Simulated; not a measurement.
# The stack of stanene under honeycomb InSb, upper layer turned by 180° between two gates, part 2 of 4

Aim: charge, voltage and capacitance of the stack of stanene under honeycomb InSb, upper layer turned by 180° in a field-effect set-up.

Plane-wave DFT, PBE-D3(BJ), built-in PAW.

So far. Step 2 (Relaxing the slab): The lattice constant a goes from 4.660 to 4.720 Å.

### Step 3. Gated layer, added electrons 0, start network

The slab is cut off from its images along the normal. A charged sheet stands for each gate, the layer takes the opposite charge, and a barrier ahead of the sheet keeps electrons from leaking to it. The uncharged case sets the zero; a dense mesh is needed because few carriers fill a small part of the zone.

The cell differs from the one that the last finished run ended in (c 40.200 → 38.898 Å).

The input, input.yaml:

```yaml
crystal:
  lattice:
    - [4.7198663252, 0.0, 0.0]
    - [-2.3599331626, 4.0875241401, 0.0]
    - [0.0, 0.0, 38.897897272]
  atoms:
    - { symbol: Sn, position: [0.6666666667, 0.3333333333, 0.4447541182] }
    - { symbol: Sn, position: [0.3333333333, 0.6666666667, 0.4721718023] }
    - { symbol: Sb, position: [0.6666666667, 0.3333333333, 0.5297387108] }
    - { symbol: In, position: [0.0, 0.0, 0.5552458818] }
  periodic: [true, true, false]
  symmetry: { detect: true }
kpoints:
  mp_grid: { grid: [60, 60, 1] }
  band_path:
    path: [[0, 0, 0], [0.5, 0, 0], [0.33333333, 0.33333333, 0], [0, 0, 0]]
    npoints: 16
hamiltonian:
  xc: pbe
  dispersion: d3bj
scf:
  occupations: { method: fermi_dirac, width: 0.02585 }
  convergence: { dr2_threshold: 1.0e-10 }
output:
  forces: true
  eigenvalues: true
  dos: { projected: true, e_range: [-3, 3], de: 0.01 }
  write_potential: true
  write_density: true
  volumetric_format: npy
  elf: true
external_charges:
  - { charge: 0, barrier: 10, axis: 3, height: 25.098, sigma: 0.25 }
  - { charge: 0, barrier: 10, axis: 3, height: 13.8, sigma: 0.25 }
```

On the command line:

```bash
$ dft run input.yaml --threads 4 --pin off --max-ram 12288MiB --backend cpu --events-out ev --progress --plain --runs-dir out
```

Numbers of over 12 decimals in the logs are rounded to 6 here.

Output:

```text
[...]
Crystal: 4 atoms, lattice volume = 750.440 Å³
Basis set: ecut = 420 eV, 14655 PW (Γ), exchange–correlation on 64×64×540 points (8 copies of the dense FFT grid, shifted against one another)
Bands: 34, of which v1, the nominal top of the filled ones, is band 28 counted from 1 (27 counted from 0)
Symmetry: 6 space group operations
[...]
k-points: 331 of 3600 (time reversal used)
[...]
SCF iter   1: F=—  HF=-24130.490408 eV  |F-HF|=—  |Δ(HF+E_count)|=         —  Δρ=8.04e-4  dr2=1.65e-2  ethr=1.77e-3  ⟨swp⟩=16.5  Hψ=83933  notcnv=0  defer=26
[...]
SCF iter  11: F=-24130.488184 eV  HF=-24130.488184 eV  |F-HF|=1.34e-9  |Δ(HF+E_count)|=   2.59e-9  Δρ=7.29e-8  dr2=6.57e-11  ethr=1.00e-12  ⟨swp⟩=21.7  Hψ=109975  notcnv=0
SCF 1 converged in 11 iterations: F = -24130.488184 eV  dr2 = 6.57e-11
[...]
NSCF: frozen V_eff on 49 k-points
[...]
SCF converged after 11 iterations
Free energy (F): -24130.488184 eV
[...]
Internal energy: -24130.486935 eV  (E = F + TS)
E sigma→0 (E₀):  -24130.487559 eV
Entropy (-TS):   -0.001249 eV (-0.312 meV/atom)
Fermi energy:    -3.673832 eV
[...]
--- Forces (eV/Å), atoms and charges each counted from 1 ---
  atom   1  Sn     0.00000000    -0.00000000    -0.00955481
  atom   2  Sn     0.00000000     0.00000000     0.01462090
  atom   3  Sb     0.00000000     0.00000000     0.01002523
  atom   4  In     0.00000000    -0.00000000    -0.01835097
  external charge   1     0.00000000     0.00000000     0.02441633
  external charge   2     0.00000000     0.00000000    -0.02115626
  max |Σ_I F_I| component, the external charges' with the atoms': 4.16e-7 eV/Å
--- Band table (eV; the first three rows and the last of 331) ---
  k-point 0: bands = [... 24 lower, -4.9229, -4.9229, -3.9631, -3.8318, -3.8318, -3.1875, -1.5096, -1.3065, ... 2 higher]
  k-point 1: bands = [... 24 lower, -4.9287, -4.9184, -4.0970, -3.8339, -3.7024, -3.1739, -1.5321, -1.3057, ... 2 higher]
  k-point 2: bands = [... 24 lower, -4.9457, -4.9069, -4.2783, -3.8401, -3.5358, -3.1314, -1.5938, -1.3014, ... 2 higher]
  k-point 330: bands = [... 24 lower, -6.8457, -6.5524, -5.7881, -3.7237, -3.4848, -2.6316, -0.0966, -0.0950, ... 2 higher]
```

Elapsed: 6.3 min, on 4 threads of Arm Neoverse V1, shared host; peak memory 5.4 GiB; 25 min of CPU time.

In the SCF lines HF is the Harris–Foulkes energy and dr2 the Hartree energy of the density residual, in eV; the loop may stop once dr2 is under the threshold and the program's other checks hold. Hψ counts applications of the Hamiltonian.

This step gave:

| Item | Value |
| --- | --- |
| energy at zero smearing | -24130.4876 eV |
| potential beyond the upper barrier and gate, less the barrier, from the Fermi level | 3.618 eV |

Running mean over a fixed 2.7 Å (it still follows the layers) of the planar mean; beyond a gate it holds the 10 eV model barrier. The electron's electrostatic potential energy less the Fermi level by z:

z (Å), electron's electrostatic potential energy less the Fermi level (eV) and a bar from the least value:
```
        4       13.7 ##############################
        5       13.7 ##############################
        6       13.7 ##############################
        7       13.7 ##############################
        8       13.7 ##############################
        9       13.7 ##############################
       10       13.7 ##############################
       11       13.7 ##############################
       12       13.7 ##############################
       13       11.6 ###########################
       14        8.0 ####################
       15        4.1 ##############
       16        1.8 ##########
       17       -0.7 ######
       18       -1.7 ####
       19       -1.7 ####
       20       -2.9 ##
       21       -4.2 
       22       -2.5 ###
       23        1.2 #########
       24        4.4 ##############
       25        8.2 #####################
       26       11.9 ###########################
       27       13.6 ##############################
       28       13.6 ##############################
       29       13.6 ##############################
       30       13.6 ##############################
       31       13.6 ##############################
       32       13.6 ##############################
       33       13.6 ##############################
       34       13.6 ##############################
       35       13.6 ##############################
```

The density of states has structure finer than the step of the table below, so its rows give means over 0.1 eV, whole bins alone (the curve runs from -3 to 1.99 eV). Peaks (eV: height): -2.77: 9.94, -2.41: 5.83, -2.16: 5.42, -1.00: 4.79, -0.46: 5.04, 0.26: 6.78, 0.91: 9.56.

Table of density of states by energy, zero at the Fermi level; means over each step:

| energy (eV) | density of states (states/eV a cell) |
| --- | --- |
| -2.9 | 1.33 |
| -2.8 | 3.85 |
| -2.7 | 5.03 |
| -2.6 | 4.84 |
| -2.5 | 4.82 |
| -2.4 | 4.74 |
| -2.3 | 1.50 |
| -2.2 | 3.02 |
| -2.1 | 2.85 |
| -2.0 | 1.85 |
| -1.9 | 1.73 |
| -1.8 | 1.66 |
| -1.7 | 1.63 |
| -1.6 | 1.64 |
| -1.5 | 1.83 |
| -1.4 | 2.31 |
| -1.3 | 1.86 |
| -1.2 | 1.61 |
| -1.1 | 1.49 |
| -1.0 | 4.28 |
| -0.9 | 3.14 |
| -0.8 | 2.21 |
| -0.7 | 1.44 |
| -0.6 | 1.79 |
| -0.5 | 2.97 |
| -0.4 | 3.07 |
| -0.3 | 2.45 |
| -0.2 | 2.50 |
| -0.1 | 1.56 |
| 0.0 | 0.139 |
| 0.1 | 1.90 |
| 0.2 | 3.49 |
| 0.3 | 5.01 |
| 0.4 | 3.09 |
| 0.5 | 2.47 |
| 0.6 | 2.14 |
| 0.7 | 1.81 |
| 0.8 | 0.541 |
| 0.9 | 3.56 |
| 1.0 | 3.34 |
| 1.1 | 2.70 |
| 1.2 | 2.66 |
| 1.3 | 2.55 |
| 1.4 | 1.92 |
| 1.5 | 1.56 |
| 1.6 | 1.79 |
| 1.7 | 1.71 |
| 1.8 | 2.26 |
| 1.9 | 2.45 |

Projected DOS per atom over height of the atomic layer and energy from the Fermi level. Layers: Sn Sn Sb In from below.

Values in states/eV, 22 rows by 4 columns, each cell a mean:
```
0.44 0.42 0.52 0.90
0.36 0.55 0.33 0.46
0.40 0.45 0.43 0.46
0.67 0.64 0.64 0.61
1.31 0.69 0.68 0.63
0.53 0.26 0.15 0.31
0.75 0.52 0.36 0.74
1.11 0.95 0.75 1.29
0.29 0.28 0.23 0.41
0.50 0.62 0.35 0.55
0.86 0.75 0.64 0.70
0.47 0.48 0.41 0.39
0.73 0.66 0.62 0.57
0.76 0.69 0.60 0.51
0.44 0.54 0.58 0.35
0.44 0.56 0.53 0.32
0.40 0.45 0.53 0.26
0.45 0.48 0.63 0.27
0.73 0.49 1.15 0.32
1.07 0.81 1.79 0.68
1.28 1.31 1.90 0.76
0.46 0.58 0.74 0.33
```
Columns: height of the atomic layer (Å) from 17.3 to 21.6 (not evenly spaced); rows upwards: energy from the Fermi level (eV) from -2.98 to 1.97.

Electronic bands along the path, in eV, zero at the Fermi level:

| point | band 25 | band 26 | band 27 | band 28 | band 29 | band 30 | band 31 | band 32 |
| --- | --- | --- | --- | --- | --- | --- | --- | --- |
| Γ | -1.25 | -1.25 | -0.29 | -0.16 | -0.16 | 0.49 | 2.16 | 2.37 |
| halfway | -2.68 | -1.99 | -0.79 | -0.62 | 0.31 | 1.21 | 2.04 | 2.28 |
| M | -2.47 | -2.41 | -1.46 | -1.02 | 0.07 | 0.91 | 1.75 | 2.36 |
| halfway | -3.03 | -2.38 | -2.05 | -0.62 | 0.70 | 0.85 | 2.31 | 2.91 |
| K | -3.17 | -2.88 | -2.11 | -0.05 | 0.19 | 1.04 | 3.58 | 3.58 |
| halfway | -2.78 | -2.23 | -1.40 | -0.30 | 0.45 | 1.72 | 1.84 | 2.68 |
| Γ | -1.25 | -1.25 | -0.29 | -0.16 | -0.16 | 0.49 | 2.16 | 2.37 |

Valence density in the ca plane at fractional y = 0.333, with atoms of Sn and Sb within 0.2 Å of it. It is the smooth field of the valence electrons, not physical close to the nuclei.

Values in units of 1e0 e/Å³, 7 rows by 16 columns, each cell a mean:
```
0.0 0.0 0.0 0.1 0.4 0.2 0.1 0.4 0.3 0.1 0.0 0.0 0.0 0.0 0.0 0.0
0.0 0.0 0.0 0.7 5.1 0.5 0.3 5.1 1.6 0.1 0.0 0.0 0.0 0.0 0.0 0.0
0.0 0.0 0.0 1.1 8.7 0.7 0.3 9.4 2.7 0.1 0.0 0.0 0.0 0.0 0.0 0.0
0.0 0.0 0.0 0.3 1.1 0.2 0.2 0.9 0.5 0.1 0.0 0.0 0.0 0.0 0.0 0.0
0.0 0.0 0.0 0.1 0.2 0.1 0.1 0.1 0.2 0.1 0.0 0.0 0.0 0.0 0.0 0.0
0.0 0.0 0.0 0.0 0.1 0.1 0.1 0.1 0.1 0.1 0.0 0.0 0.0 0.0 0.0 0.0
0.0 0.0 0.0 0.0 0.1 0.1 0.1 0.1 0.1 0.1 0.0 0.0 0.0 0.0 0.0 0.0
```
Columns run along c (16.0 Å, from fractional 0.34 to 0.75 of the cell), rows up along a (4.7 Å). Atoms in or near the plane, at fractional coordinates: Sn at (0.44, 0.67), Sb at (0.53, 0.67).

Electrostatic potential energy in the ca plane at fractional y = 0.333, with atoms of Sn and Sb within 0.2 Å of it. With pseudopotentials it is smooth inside the atoms' cores, unlike the true potential.

Values in eV, 7 rows by 16 columns, each cell a mean:
```
 10  10   5   0  -1  -8 -10  -2  -6 -12  -4   0   0   2  10  10
 10  10   5   0  -3 -12 -11  -6 -18 -27 -11  -1   0   2  10  10
 10  10   5   0  -4  -8  -5  -7 -20 -27 -13  -1   0   2  10  10
 10  10   5   0  -2 -13 -15  -3 -10 -20  -6   0   0   2  10  10
 10  10   5   0   0  -2  -4  -2  -2  -4  -3  -1   0   2  10  10
 10  10   5   0   0   0  -3  -4  -1  -2  -4  -1   0   2  10  10
 10  10   5   0   0  -1  -3  -3  -1  -2  -3  -1   0   2  10  10
```
Columns run along c (16.0 Å, from fractional 0.30 to 0.71 of the cell; values clipped at the 3rd and 97th percentile), rows up along a (4.7 Å). Atoms in or near the plane, at fractional coordinates: Sn at (0.44, 0.67), Sb at (0.53, 0.67).

ELF in the ca plane at fractional y = 0.333, with atoms of Sn and Sb within 0.2 Å of it. It is the smooth field of the valence electrons, not physical close to the nuclei.

Values, 7 rows by 16 columns, each cell a mean:
```
0.00 0.03 0.29 0.51 0.41 0.36 0.33 0.47 0.51 0.29 0.09 0.01 0.00 0.00 0.00 0.00
0.00 0.07 0.46 0.41 0.13 0.26 0.40 0.17 0.31 0.29 0.04 0.01 0.00 0.00 0.00 0.00
0.00 0.08 0.48 0.37 0.04 0.25 0.40 0.08 0.25 0.29 0.04 0.00 0.00 0.00 0.00 0.00
0.00 0.05 0.37 0.49 0.32 0.31 0.37 0.38 0.46 0.29 0.06 0.01 0.00 0.00 0.00 0.00
0.00 0.01 0.13 0.39 0.46 0.41 0.25 0.42 0.44 0.33 0.16 0.03 0.00 0.00 0.00 0.00
0.00 0.00 0.02 0.11 0.31 0.40 0.24 0.15 0.28 0.38 0.28 0.05 0.00 0.00 0.00 0.00
0.00 0.01 0.06 0.25 0.41 0.41 0.23 0.28 0.35 0.35 0.22 0.04 0.00 0.00 0.00 0.00
```
Columns run along c (16.0 Å, from fractional 0.34 to 0.75 of the cell), rows up along a (4.7 Å). Atoms in or near the plane, at fractional coordinates: Sn at (0.44, 0.67), Sb at (0.53, 0.67).

There is no gap.

### Step 4. Gated layer, added electrons -1×10¹³ per cm²

input.yaml, as its differences from that of step 3:

```diff
@@ -12,2 +12,3 @@
   symmetry: { detect: true }
+total_charge: 0.019292
 kpoints:
@@ -26,3 +27,2 @@
   eigenvalues: true
-  dos: { projected: true, e_range: [-3, 3], de: 0.01 }
   write_potential: true
@@ -30,5 +30,6 @@
   volumetric_format: npy
-  elf: true
 external_charges:
   - { charge: 0, barrier: 10, axis: 3, height: 25.098, sigma: 0.25 }
+  - { charge: -0.009646, axis: 3, height: 26.598, sigma: 0.5 }
   - { charge: 0, barrier: 10, axis: 3, height: 13.8, sigma: 0.25 }
+  - { charge: -0.009646, axis: 3, height: 12.3, sigma: 0.5 }
```

Output:

```text
[...]
Crystal: 4 atoms, lattice volume = 750.440 Å³
Basis set: ecut = 420 eV, 14655 PW (Γ), exchange–correlation on 64×64×540 points (8 copies of the dense FFT grid, shifted against one another)
Bands: 34, of which v1, the nominal top of the filled ones, is band 28 counted from 1 (27 counted from 0)
Symmetry: 6 space group operations
[...]
k-points: 331 of 3600 (time reversal used)
[...]
SCF iter  12: F=-24130.414129 eV  HF=-24130.414129 eV  |F-HF|=9.13e-10  |Δ(HF+E_count)|=   5.11e-9  Δρ=3.54e-8  dr2=1.44e-11  ethr=1.00e-12  ⟨swp⟩=26.2  Hψ=98755  notcnv=0
SCF 1 converged in 12 iterations: F = -24130.414129 eV  dr2 = 1.44e-11
[...]
SCF converged after 12 iterations
Free energy (F): -24130.414129 eV
[...]
Internal energy: -24130.412480 eV  (E = F + TS)
E sigma→0 (E₀):  -24130.413304 eV
Entropy (-TS):   -0.001649 eV (-0.412 meV/atom)
Fermi energy:    -4.026385 eV
[...]
--- Forces (eV/Å), atoms and charges each counted from 1 ---
  atom   1  Sn     0.00000000    -0.00000000    -0.00948335
  atom   2  Sn     0.00000000     0.00000000     0.01660437
  atom   3  Sb     0.00000000     0.00000000     0.01616718
  atom   4  In     0.00000000    -0.00000000    -0.02623222
  external charge   1     0.00000000     0.00000000     0.02280646
  external charge   2     0.00000000     0.00000000    -0.00043702
  external charge   3     0.00000000     0.00000000    -0.01986223
  external charge   4     0.00000000     0.00000000     0.00043689
  max |Σ_I F_I| component, the external charges' with the atoms': 7.37e-8 eV/Å
--- Band table (eV; the first three rows and the last of 331) ---
  k-point 0: bands = [... 24 lower, -5.2485, -5.2485, -4.2841, -4.1564, -4.1564, -3.4960, -1.8040, -1.6296, ... 2 higher]
  k-point 1: bands = [... 24 lower, -5.2543, -5.2437, -4.4196, -4.1584, -4.0250, -3.4829, -1.8316, -1.6232, ... 2 higher]
  k-point 2: bands = [... 24 lower, -5.2713, -5.2317, -4.6012, -4.1646, -3.8565, -3.4421, -1.9015, -1.6088, ... 2 higher]
  k-point 330: bands = [... 24 lower, -7.1701, -6.8753, -6.1077, -4.0427, -3.7997, -2.9433, -0.4065, -0.3977, ... 2 higher]
```

Run time: 6.5 min. Hardware: 4 threads; peak memory 5.4 GiB.

Numbers from this step:

| Quantity | Value |
| --- | --- |
| energy at zero smearing | -24130.4133 eV |
| potential beyond the upper barrier and gate, less the barrier, from the Fermi level | 3.964 eV |

The electronic bands at the labelled points (eV, zero at the Fermi level):

| point | band 25 | band 26 | band 27 | band 28 | band 29 | band 30 | band 31 | band 32 |
| --- | --- | --- | --- | --- | --- | --- | --- | --- |
| Γ | -1.22 | -1.22 | -0.26 | -0.13 | -0.13 | 0.53 | 2.22 | 2.40 |
| halfway | -2.65 | -1.96 | -0.75 | -0.59 | 0.35 | 1.25 | 2.07 | 2.33 |
| M | -2.44 | -2.38 | -1.43 | -0.99 | 0.10 | 0.95 | 1.79 | 2.41 |
| halfway | -3.00 | -2.35 | -2.02 | -0.59 | 0.73 | 0.89 | 2.35 | 2.94 |
| K | -3.14 | -2.85 | -2.08 | -0.02 | 0.23 | 1.08 | 3.62 | 3.63 |
| halfway | -2.75 | -2.20 | -1.37 | -0.27 | 0.48 | 1.76 | 1.88 | 2.71 |
| Γ | -1.22 | -1.22 | -0.26 | -0.13 | -0.13 | 0.53 | 2.22 | 2.40 |

Against the uncharged case this takes -0.35 V.

### Step 5. Gated layer, added electrons -2×10¹³ per cm²

input.yaml, as its differences from that of step 4:

```diff
@@ -12,3 +12,3 @@
   symmetry: { detect: true }
-total_charge: 0.019292
+total_charge: 0.038586
 kpoints:
@@ -32,4 +32,4 @@
   - { charge: 0, barrier: 10, axis: 3, height: 25.098, sigma: 0.25 }
-  - { charge: -0.009646, axis: 3, height: 26.598, sigma: 0.5 }
+  - { charge: -0.019293, axis: 3, height: 26.598, sigma: 0.5 }
   - { charge: 0, barrier: 10, axis: 3, height: 13.8, sigma: 0.25 }
-  - { charge: -0.009646, axis: 3, height: 12.3, sigma: 0.5 }
+  - { charge: -0.019293, axis: 3, height: 12.3, sigma: 0.5 }
```

Output:

```text
[...]
Crystal: 4 atoms, lattice volume = 750.440 Å³
Basis set: ecut = 420 eV, 14655 PW (Γ), exchange–correlation on 64×64×540 points (8 copies of the dense FFT grid, shifted against one another)
Bands: 34, of which v1, the nominal top of the filled ones, is band 28 counted from 1 (27 counted from 0)
Symmetry: 6 space group operations
[...]
k-points: 331 of 3600 (time reversal used)
[...]
--- Band table (eV; the first three rows and the last of 331) ---
  k-point 0: bands = [... 24 lower, -5.5754, -5.5754, -4.6065, -4.4823, -4.4823, -3.8060, -2.1008, -1.9541, ... 2 higher]
  k-point 1: bands = [... 24 lower, -5.5812, -5.5705, -4.7435, -4.4843, -4.3490, -3.7933, -2.1346, -1.9477, ... 2 higher]
  k-point 2: bands = [... 24 lower, -5.5982, -5.5580, -4.9255, -4.4905, -4.1787, -3.7541, -2.2125, -1.9283, ... 2 higher]
  k-point 330: bands = [... 24 lower, -7.4960, -7.1994, -6.4285, -4.3632, -4.1159, -3.2563, -0.7179, -0.7021, ... 2 higher]
[key lines of the parts left out:]
SCF converged after 12 iterations
Free energy (F): -24130.333875 eV
Fermi energy:    -4.368307 eV
```

Elapsed: 6.6 min, on 4 threads; peak memory 5.3 GiB; 26 min of CPU time.

Against the uncharged case this takes -0.69 V.

### Step 6. Gated layer, added electrons -4×10¹³ per cm²

input.yaml, as its differences from that of step 5:

```diff
@@ -12,3 +12,3 @@
   symmetry: { detect: true }
-total_charge: 0.038586
+total_charge: 0.07717
 kpoints:
@@ -32,4 +32,4 @@
   - { charge: 0, barrier: 10, axis: 3, height: 25.098, sigma: 0.25 }
-  - { charge: -0.019293, axis: 3, height: 26.598, sigma: 0.5 }
+  - { charge: -0.038585, axis: 3, height: 26.598, sigma: 0.5 }
   - { charge: 0, barrier: 10, axis: 3, height: 13.8, sigma: 0.25 }
-  - { charge: -0.019293, axis: 3, height: 12.3, sigma: 0.5 }
+  - { charge: -0.038585, axis: 3, height: 12.3, sigma: 0.5 }
```

Output:

```text
[...]
Crystal: 4 atoms, lattice volume = 750.440 Å³
Basis set: ecut = 420 eV, 14655 PW (Γ), exchange–correlation on 64×64×540 points (8 copies of the dense FFT grid, shifted against one another)
Bands: 34, of which v1, the nominal top of the filled ones, is band 28 counted from 1 (27 counted from 0)
Symmetry: 6 space group operations
[...]
k-points: 331 of 3600 (time reversal used)
[...]
--- Band table (eV; the first three rows and the last of 331) ---
  k-point 0: bands = [... 24 lower, -6.2340, -6.2340, -5.2563, -5.1389, -5.1389, -4.4304, -2.7019, -2.6079, ... 2 higher]
  k-point 1: bands = [... 24 lower, -6.2398, -6.2287, -5.3961, -5.1409, -5.0019, -4.4186, -2.7519, -2.6014, ... 2 higher]
  k-point 2: bands = [... 24 lower, -6.2568, -6.2152, -5.5787, -5.1470, -4.8285, -4.3822, -2.8441, -2.5821, ... 2 higher]
  k-point 330: bands = [... 24 lower, -8.1527, -7.8523, -7.0746, -5.0095, -4.7524, -3.8871, -1.3463, -1.3167, ... 2 higher]
[key lines of the parts left out:]
SCF converged after 12 iterations
Free energy (F): -24130.155237 eV
Fermi energy:    -5.043757 eV
```

It took 6.7 min on 4 threads; peak memory 5.3 GiB.

Against the uncharged case this takes -1.37 V.

### Step 7. Gated layer, added electrons -7×10¹³ per cm²

input.yaml, as its differences from that of step 6:

```diff
@@ -12,3 +12,3 @@
   symmetry: { detect: true }
-total_charge: 0.07717
+total_charge: 0.135048
 kpoints:
@@ -32,4 +32,4 @@
   - { charge: 0, barrier: 10, axis: 3, height: 25.098, sigma: 0.25 }
-  - { charge: -0.038585, axis: 3, height: 26.598, sigma: 0.5 }
+  - { charge: -0.067524, axis: 3, height: 26.598, sigma: 0.5 }
   - { charge: 0, barrier: 10, axis: 3, height: 13.8, sigma: 0.25 }
-  - { charge: -0.038585, axis: 3, height: 12.3, sigma: 0.5 }
+  - { charge: -0.067524, axis: 3, height: 12.3, sigma: 0.5 }
```

Output:

```text
[...]
Crystal: 4 atoms, lattice volume = 750.440 Å³
Basis set: ecut = 420 eV, 14655 PW (Γ), exchange–correlation on 64×64×540 points (8 copies of the dense FFT grid, shifted against one another)
Bands: 34, of which v1, the nominal top of the filled ones, is band 28 counted from 1 (27 counted from 0)
Symmetry: 6 space group operations
[...]
k-points: 331 of 3600 (time reversal used)
[...]
--- Band table (eV; the first three rows and the last of 331) ---
  k-point 0: bands = [... 24 lower, -7.2335, -7.2335, -6.2430, -6.1353, -6.1353, -5.3781, -3.6218, -3.6002, ... 2 higher]
  k-point 1: bands = [... 24 lower, -7.2393, -7.2277, -6.3870, -6.1373, -5.9932, -5.3674, -3.7066, -3.5937, ... 2 higher]
  k-point 2: bands = [... 24 lower, -7.2563, -7.2127, -6.5704, -6.1434, -5.8159, -5.3346, -3.8127, -3.5744, ... 2 higher]
  k-point 330: bands = [... 24 lower, -9.1491, -8.8434, -8.0547, -5.9909, -5.7175, -4.8445, -2.3022, -2.2529, ... 2 higher]
[key lines of the parts left out:]
SCF converged after 12 iterations
Free energy (F): -24129.842164 eV
Fermi energy:    -6.056198 eV
```

Run time: 6.8 min. Hardware: 4 threads; peak memory 5.3 GiB.

Against the uncharged case this takes -2.38 V.

(Part 2 of 4 ends here.)

[Logs are printed without paths, hosts, clocks, repeated set-up lines and the standing remarks that a program may print on its own settings, such as how far it seeks lower states.]

[Hosts, paths, dates, database ids (printed as entryN), source tags and the programs' standing remarks are cut or masked in the printed files.]

[Maps of the electrostatic potential energy from the program leave out the sawtooth potential of an applied field or a dipole correction, so their vacuum need not be flat; planar profiles and work functions include it.]
